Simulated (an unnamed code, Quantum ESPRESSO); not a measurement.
# Ba(110), 5 layers: vacuum level and surface dipole, part 3 of 6

Wanted: work functions and the surface dipole of Ba(110), 5 layers at several levels, with their cost.

Quantum ESPRESSO 7.5; plane-wave DFT, PBE, GBRV ultrasoft pseudopotentials; cross-check by the unnamed code with PAW datasets.

So far. Step 5 (Macroscopic average): Where the running mean is not flat inside, average.x's window, rounded to the grid, doesn't match the spacings there. Step 6 (Valence density): The density integrates to 50.000 electrons, as the 50 of the input ask.

## (7) Projected density of states

Projections on atomic orbitals tell which layers and orbitals hold the states near the zero of energy.

pdos.in

```
&projwfc
  prefix = 'scf'
  outdir = './out'
  filpdos = 'pdos'
  Emin = -5.446
  Emax = 6.554
  DeltaE = 0.1
  ngauss = 0
  degauss = 0.01
/
```

The run is started by

```console
$ OMP_NUM_THREADS=1 mpirun -n 4 projwfc.x -in pdos.in > pdos.out
```

The program printed:

```text
[banner, memory and clock lines left out]
Program PROJWFC v.7.5 starts

          URL

     ./out/scf.save/

     IMPORTANT: XC functional enforced from input :
     Exchange-correlation= PBE
                           (   1   4   3   4   0   0   0)
     Any further DFT definition will be discarded
     Please, verify this is what you really want

     Check: negative core charge=   -0.000001

     negative rho (up, down):  4.411E-01 0.000E+00

     Gaussian broadening (read from input): ngauss,degauss=   0    0.010000

     Calling projwave ....
     one sub-group per band group will be used

     linear algebra parallelized on   4 procs

  Problem Sizes
  natomwfc =           65
  nx       =           33
  nbnd     =           30
  nkstot   =           21
  npwx     =         3984
  nkb      =          125

     Atomic states used for projection
     (read from pseudopotential files):

     state #   1: atom   1 (Ba ), wfc  1 (l=0 m= 1)
     state #   2: atom   1 (Ba ), wfc  2 (l=1 m= 1)
     state #   3: atom   1 (Ba ), wfc  2 (l=1 m= 2)
     state #   4: atom   1 (Ba ), wfc  2 (l=1 m= 3)
     state #   5: atom   1 (Ba ), wfc  3 (l=2 m= 1)
     state #   6: atom   1 (Ba ), wfc  3 (l=2 m= 2)
     state #   7: atom   1 (Ba ), wfc  3 (l=2 m= 3)
     state #   8: atom   1 (Ba ), wfc  3 (l=2 m= 4)
     state #   9: atom   1 (Ba ), wfc  3 (l=2 m= 5)
     state #  10: atom   1 (Ba ), wfc  4 (l=0 m= 1)
     state #  11: atom   1 (Ba ), wfc  5 (l=1 m= 1)
     state #  12: atom   1 (Ba ), wfc  5 (l=1 m= 2)
     state #  13: atom   1 (Ba ), wfc  5 (l=1 m= 3)
     state #  14: atom   2 (Ba ), wfc  1 (l=0 m= 1)
     state #  15: atom   2 (Ba ), wfc  2 (l=1 m= 1)
     state #  16: atom   2 (Ba ), wfc  2 (l=1 m= 2)
     state #  17: atom   2 (Ba ), wfc  2 (l=1 m= 3)
     state #  18: atom   2 (Ba ), wfc  3 (l=2 m= 1)
     state #  19: atom   2 (Ba ), wfc  3 (l=2 m= 2)
     state #  20: atom   2 (Ba ), wfc  3 (l=2 m= 3)
     state #  21: atom   2 (Ba ), wfc  3 (l=2 m= 4)
     state #  22: atom   2 (Ba ), wfc  3 (l=2 m= 5)
     state #  23: atom   2 (Ba ), wfc  4 (l=0 m= 1)
     state #  24: atom   2 (Ba ), wfc  5 (l=1 m= 1)
     state #  25: atom   2 (Ba ), wfc  5 (l=1 m= 2)
     state #  26: atom   2 (Ba ), wfc  5 (l=1 m= 3)
     state #  27: atom   3 (Ba ), wfc  1 (l=0 m= 1)
     state #  28: atom   3 (Ba ), wfc  2 (l=1 m= 1)
     state #  29: atom   3 (Ba ), wfc  2 (l=1 m= 2)
     state #  30: atom   3 (Ba ), wfc  2 (l=1 m= 3)
     state #  31: atom   3 (Ba ), wfc  3 (l=2 m= 1)
     state #  32: atom   3 (Ba ), wfc  3 (l=2 m= 2)
     state #  33: atom   3 (Ba ), wfc  3 (l=2 m= 3)
     state #  34: atom   3 (Ba ), wfc  3 (l=2 m= 4)
     state #  35: atom   3 (Ba ), wfc  3 (l=2 m= 5)
     state #  36: atom   3 (Ba ), wfc  4 (l=0 m= 1)
     state #  37: atom   3 (Ba ), wfc  5 (l=1 m= 1)
     state #  38: atom   3 (Ba ), wfc  5 (l=1 m= 2)
     state #  39: atom   3 (Ba ), wfc  5 (l=1 m= 3)
     state #  40: atom   4 (Ba ), wfc  1 (l=0 m= 1)
     state #  41: atom   4 (Ba ), wfc  2 (l=1 m= 1)
     state #  42: atom   4 (Ba ), wfc  2 (l=1 m= 2)
     state #  43: atom   4 (Ba ), wfc  2 (l=1 m= 3)
     state #  44: atom   4 (Ba ), wfc  3 (l=2 m= 1)
     state #  45: atom   4 (Ba ), wfc  3 (l=2 m= 2)
     state #  46: atom   4 (Ba ), wfc  3 (l=2 m= 3)
     state #  47: atom   4 (Ba ), wfc  3 (l=2 m= 4)
     state #  48: atom   4 (Ba ), wfc  3 (l=2 m= 5)
     state #  49: atom   4 (Ba ), wfc  4 (l=0 m= 1)
     state #  50: atom   4 (Ba ), wfc  5 (l=1 m= 1)
     state #  51: atom   4 (Ba ), wfc  5 (l=1 m= 2)
     state #  52: atom   4 (Ba ), wfc  5 (l=1 m= 3)
     state #  53: atom   5 (Ba ), wfc  1 (l=0 m= 1)
     state #  54: atom   5 (Ba ), wfc  2 (l=1 m= 1)
     state #  55: atom   5 (Ba ), wfc  2 (l=1 m= 2)
     state #  56: atom   5 (Ba ), wfc  2 (l=1 m= 3)
     state #  57: atom   5 (Ba ), wfc  3 (l=2 m= 1)
     state #  58: atom   5 (Ba ), wfc  3 (l=2 m= 2)
     state #  59: atom   5 (Ba ), wfc  3 (l=2 m= 3)
     state #  60: atom   5 (Ba ), wfc  3 (l=2 m= 4)
     state #  61: atom   5 (Ba ), wfc  3 (l=2 m= 5)
     state #  62: atom   5 (Ba ), wfc  4 (l=0 m= 1)
     state #  63: atom   5 (Ba ), wfc  5 (l=1 m= 1)
     state #  64: atom   5 (Ba ), wfc  5 (l=1 m= 2)
     state #  65: atom   5 (Ba ), wfc  5 (l=1 m= 3)

[... projections of each state ...]
Lowdin Charges:

     Atom #   1: total charge =   9.9727, s =  2.4926,
     Atom #   1: total charge =   9.9727, p =  6.5324, pz=  2.1270, px=  2.2064, py=  2.1990,
     Atom #   1: total charge =   9.9727, d =  0.9477, dz2=  0.1231, dxz=  0.1836, dyz=  0.1202, dx2-y2=  0.3010, dxy=  0.2198,
     Atom #   2: total charge =  10.0220, s =  2.3710,
     Atom #   2: total charge =  10.0220, p =  6.5564, pz=  2.1854, px=  2.1826, py=  2.1884,
     Atom #   2: total charge =  10.0220, d =  1.0946, dz2=  0.1957, dxz=  0.2961, dyz=  0.1751, dx2-y2=  0.2571, dxy=  0.1704,
     Atom #   3: total charge =   9.9884, s =  2.3777,
     Atom #   3: total charge =   9.9884, p =  6.5490, pz=  2.1819, px=  2.1851, py=  2.1820,
     Atom #   3: total charge =   9.9884, d =  1.0617, dz2=  0.1985, dxz=  0.2687, dyz=  0.1660, dx2-y2=  0.2531, dxy=  0.1754,
     Atom #   4: total charge =  10.0220, s =  2.3710,
     Atom #   4: total charge =  10.0220, p =  6.5564, pz=  2.1854, px=  2.1826, py=  2.1884,
     Atom #   4: total charge =  10.0220, d =  1.0946, dz2=  0.1957, dxz=  0.2961, dyz=  0.1751, dx2-y2=  0.2571, dxy=  0.1704,
     Atom #   5: total charge =   9.9727, s =  2.4926,
     Atom #   5: total charge =   9.9727, p =  6.5324, pz=  2.1270, px=  2.2064, py=  2.1990,
     Atom #   5: total charge =   9.9727, d =  0.9477, dz2=  0.1231, dxz=  0.1836, dyz=  0.1202, dx2-y2=  0.3010, dxy=  0.2198,
     Spilling Parameter:   0.0004
```

Numbers from this step:

```
spilling of the projection : 4.00e-4
```

Projected DOS an atom over height of the atomic layer and energy from the Fermi level. Columns are the atomic layers from the bottom up.

Ten even steps from '_' (0.00 states/eV) to '@' (3.42 states/eV), each cell a mean:
```
@@++++++@@
==------==
==========
----------
..........
....__....
__________
__________
__________
__________
__________
__________
__________
__________
__________
__________
__________
__________
__________
__________
__________
__________
```
Columns: height of the atomic layer (Å) from 8.02 to 22.2; rows upwards: energy from the Fermi level (eV) from -8.00 to 0.500.

The atomic orbitals miss 0.0 % of the occupied states; for empty states the projections can miss much more.

## (8) Ground state: open boundaries by the effective screening medium

The effective screening medium with bc1 puts vacuum on both sides and removes the images along the normal. The slab must sit about z = 0, symmetry is kept, and the .esm1 file holds the planar potential.

esm.in

```
&control
  prefix = 'esm'
  outdir = './out'
  pseudo_dir = './pseudo'
  calculation = 'scf'
  tprnfor = .true.
/
&system
  ibrav = 0
  nat = 5
  ntyp = 1
  ecutwfc = 40
  ecutrho = 200
  occupations = 'smearing'
  smearing = 'mv'
  degauss = 0.02
  assume_isolated = 'esm'
  esm_bc = 'bc1'
/
&electrons
  conv_thr = 1e-07
  mixing_beta = 0.4
  electron_maxstep = 120
  mixing_mode = 'local-TF'
/
ATOMIC_SPECIES
  Ba  137.3270  ba_pbe_v1.uspp.F.UPF
CELL_PARAMETERS angstrom
  3.54967604155647 -2.51000000000000 0.00000000000000
  3.54967604155647 2.51000000000000 0.00000000000000
  0.00000000000000 0.00000000000000 30.19870416622587
ATOMIC_POSITIONS crystal
  Ba  0.000000000000 0.000000000000 -0.234495862300
  Ba  0.500000000000 0.500000000000 -0.118212704500
  Ba  0.000000000000 0.000000000000 0.000000000000
  Ba  0.500000000000 0.500000000000 0.118212704500
  Ba  0.000000000000 0.000000000000 0.234495862300
K_POINTS automatic
  8 8 1 0 0 0
```

The run is started by

```console
$ OMP_NUM_THREADS=1 mpirun -n 4 pw.x -nk 4 -in esm.in > esm.out
```

The program printed:

```text
[banner, memory and clock lines left out]
Program PWSCF v.7.5 starts
[citation notice left out]

[...]
Message from routine setup:
[...]
bravais-lattice index     =            0
     lattice parameter (alat)  =       8.2155  a.u.
     unit-cell volume          =    3631.4272 (a.u.)^3
     number of atoms/cell      =            5
     number of atomic types    =            1
     number of electrons       =        50.00
     number of Kohn-Sham states=           30
     kinetic-energy cutoff     =      40.0000  Ry
     charge density cutoff     =     200.0000  Ry
     scf convergence threshold =      1.0E-07
     mixing beta               =       0.4000
     number of iterations used =            8  local-TF  mixing
     Exchange-correlation= SLA  PW   PBE  PBE
                           (   1   4   3   4   0   0   0)

     Effective Screening Medium Method
     Boundary Conditions: Vacuum-Slab-Vacuum
     total charge in unit cell        =   0.0000
     grid points for fit at edges     =        4

[...]
PseudoPot. # 1 for Ba read from file:
     ./pseudo/ba_pbe_v1.uspp.F.UPF
     Pseudo is Ultrasoft + core correction, Zval = 10.0
     Generated by new atomic code, or converted to UPF format
     Using radial grid of  907 points,  7 beta functions with:
                l(1) =   0
                l(2) =   0
                l(3) =   1
                l(4) =   1
                l(5) =   2
                l(6) =   2
                l(7) =   3
     Q(r) pseudized with  6 coefficients,  rinner =    1.700   1.700   1.700
                                                       1.700   1.700   1.700
                                                       1.700

     atomic species   valence    mass     pseudopotential
     Ba               10.00   137.32700     Ba( 1.00)

      8 Sym. Ops., with inversion, found

[...]
number of k points=    21  Marzari-Vanderbilt smearing, width (Ry)=  0.0200
[...]
Dense  grid:   173715 G-vectors     FFT dimensions: (  40,  40, 270)

     Smooth grid:   124133 G-vectors     FFT dimensions: (  36,  36, 240)

     Check: negative core charge=   -0.000001

     Initial potential from superposition of free atoms

     starting charge      49.9250, renormalised to      50.0000

     negative rho (up, down):  4.724E-01 0.000E+00
     Starting wfcs are   65 randomized atomic wfcs

     Self-consistent Calculation

     iteration #  1     ecut=    40.00 Ry     beta= 0.40
     Davidson diagonalization with overlap
     ethr =  1.00E-02,  avg # of iterations =  1.0

     negative rho (up, down):  4.612E-01 0.000E+00

     total energy              =    -351.33498810 Ry
     estimated scf accuracy    <       0.77484709 Ry

     iteration #  2     ecut=    40.00 Ry     beta= 0.40
[...]
negative rho (up, down):  4.177E-01 0.000E+00

[...]
total energy              =    -351.26337035 Ry
     estimated scf accuracy    <       0.57546316 Ry

     iteration #  3     ecut=    40.00 Ry     beta= 0.40
[...]
negative rho (up, down):  4.254E-01 0.000E+00

[...]
total energy              =    -351.25924756 Ry
     estimated scf accuracy    <       0.10691488 Ry

     iteration #  4     ecut=    40.00 Ry     beta= 0.40
[...]
c_bands:  3 eigenvalues not converged
     c_bands:  4 eigenvalues not converged
     c_bands:  2 eigenvalues not converged
     c_bands:  3 eigenvalues not converged
[...]
negative rho (up, down):  4.541E-01 0.000E+00

[...]
total energy              =    -351.24205018 Ry
     estimated scf accuracy    <       1.37844215 Ry

     iteration #  5     ecut=    40.00 Ry     beta= 0.40
[...]
negative rho (up, down):  4.579E-01 0.000E+00

[...]
total energy              =    -351.34461820 Ry
     estimated scf accuracy    <       0.07541664 Ry

     iteration #  6     ecut=    40.00 Ry     beta= 0.40
[...]
negative rho (up, down):  4.467E-01 0.000E+00

[...]
total energy              =    -351.34446103 Ry
     estimated scf accuracy    <       0.10218108 Ry

[...]
iteration # 42     ecut=    40.00 Ry     beta= 0.40
[...]
c_bands:  2 eigenvalues not converged
[...]
negative rho (up, down):  4.410E-01 0.000E+00

[...]
total energy              =    -351.34088328 Ry
     estimated scf accuracy    <       0.00000020 Ry

     iteration # 43     ecut=    40.00 Ry     beta= 0.40
[...]
c_bands:  1 eigenvalues not converged
     c_bands:  1 eigenvalues not converged
[...]
negative rho (up, down):  4.411E-01 0.000E+00

[...]
total energy              =    -351.34088407 Ry
     estimated scf accuracy    <       0.00000034 Ry

     iteration # 44     ecut=    40.00 Ry     beta= 0.40
[...]
negative rho (up, down):  4.411E-01 0.000E+00

[...]
total energy              =    -351.34089078 Ry
     estimated scf accuracy    <       0.00000027 Ry

     iteration # 45     ecut=    40.00 Ry     beta= 0.40
[...]
negative rho (up, down):  4.411E-01 0.000E+00

[...]
End of self-consistent calculation

          k = 0.0000 0.0000 0.0000 ( 15567 PWs)   bands (ev):

   -31.6621 -31.6621 -31.3005 -31.2361 -31.2329 -16.9395 -16.9370 -16.6541
   -16.6540 -16.6109 -16.5986 -16.5986 -16.4141 -16.3649 -16.2952 -16.2781
   -16.2679 -16.2500 -16.2083 -16.2083  -5.0428  -4.7393  -4.2680  -3.7434
    -3.3937  -1.9919  -1.9867  -1.7019  -1.6233  -1.3764

          k = 0.0765 0.1083 0.0000 ( 15556 PWs)   bands (ev):

   -31.6590 -31.6590 -31.2969 -31.2331 -31.2303 -16.9309 -16.9295 -16.6930
   -16.6902 -16.6176 -16.6170 -16.5960 -16.4389 -16.3639 -16.3263 -16.2976
   -16.2782 -16.2752 -16.2286 -16.2264  -4.8310  -4.5367  -4.0743  -3.5476
    -3.1829  -1.9546  -1.9531  -1.7098  -1.6567  -1.4796

[...]
the Fermi energy is    -2.4075 ev

!    total energy              =    -351.34088763 Ry
     estimated scf accuracy    <       0.00000008 Ry
     smearing contrib. (-TS)   =       0.00274338 Ry
     internal energy E=F+TS    =    -351.34363101 Ry

     The total energy is F=E-TS. E is the sum of the following terms:
     one-electron contribution =    5370.16008033 Ry
     hartree contribution      =   -2689.84721114 Ry
     xc contribution           =    -137.95216997 Ry
     ewald contribution        =   -2893.70433022 Ry

     convergence has been achieved in  45 iterations

     negative rho (up, down):  4.411E-01 0.000E+00

     Forces acting on atoms (cartesian axes, Ry/au):

     atom    1 type  1   force =     0.00000000    0.00000000    0.00110431
     atom    2 type  1   force =     0.00000000    0.00000000   -0.00086958
     atom    3 type  1   force =     0.00000000    0.00000000    0.00000000
     atom    4 type  1   force =     0.00000000    0.00000000    0.00086958
     atom    5 type  1   force =     0.00000000    0.00000000   -0.00110431

     Total force =     0.001988     Total SCF correction =     0.000515
     SCF correction compared to forces is large: reduce conv_thr to get better values

[...]
```

Numbers from this step:

- free energy: -4780.2363 eV
- Fermi energy: -2.408 eV
- vacuum line at the lower end of the cell, over the Fermi level: 2.407 eV
- vacuum line at the upper end of the cell, over the Fermi level: 2.407 eV

Electrostatic potential energy of an electron; zero at the Fermi level. Potential energy, planar mean against z:

| z (Å) | potential energy, planar mean (eV) |
| --- | --- |
| -15 | 2.41 |
| -14 | 2.41 |
| -13 | 2.41 |
| -12 | 2.40 |
| -11 | 2.38 |
| -10 | 2.23 |
| -9 | 1.48 |
| -8 | -2.25 |
| -7 | -6.10 |
| -6 | -0.586 |
| -5 | 1.02 |
| -4 | -5.03 |
| -3 | -4.28 |
| -2 | 1.30 |
| -1 | -1.13 |
| 0 | -6.04 |
| 1 | -1.13 |
| 2 | 1.30 |
| 3 | -4.28 |
| 4 | -5.03 |
| 5 | 1.02 |
| 6 | -0.586 |
| 7 | -6.10 |
| 8 | -2.25 |
| 9 | 1.48 |
| 10 | 2.23 |
| 11 | 2.38 |
| 12 | 2.40 |
| 13 | 2.41 |
| 14 | 2.41 |

The vacuum levels are read from the outermost 0.7 Å of the cell on either side.

The run needed 45 iterations to bring the estimated error under 1e-07 Ry; the largest force on any atom, held or free, is 0.03 eV/Å.

The upper level is 2.407 eV against 2.407 eV from the periodic run.

(Continued in part 4 of 6.)

[Logs are printed without paths, hosts, clocks, repeated set-up lines and the standing remarks that a program may print on its own settings, such as how far it seeks lower states.]

[Hosts, paths, dates, database ids (printed as entryN), source tags and the programs' standing remarks are cut or masked in the printed files.]

[Maps of the electrostatic potential energy from the unnamed code leave out the sawtooth potential of an applied field or a dipole correction, so their vacuum need not be flat; planar profiles and work functions include it.]
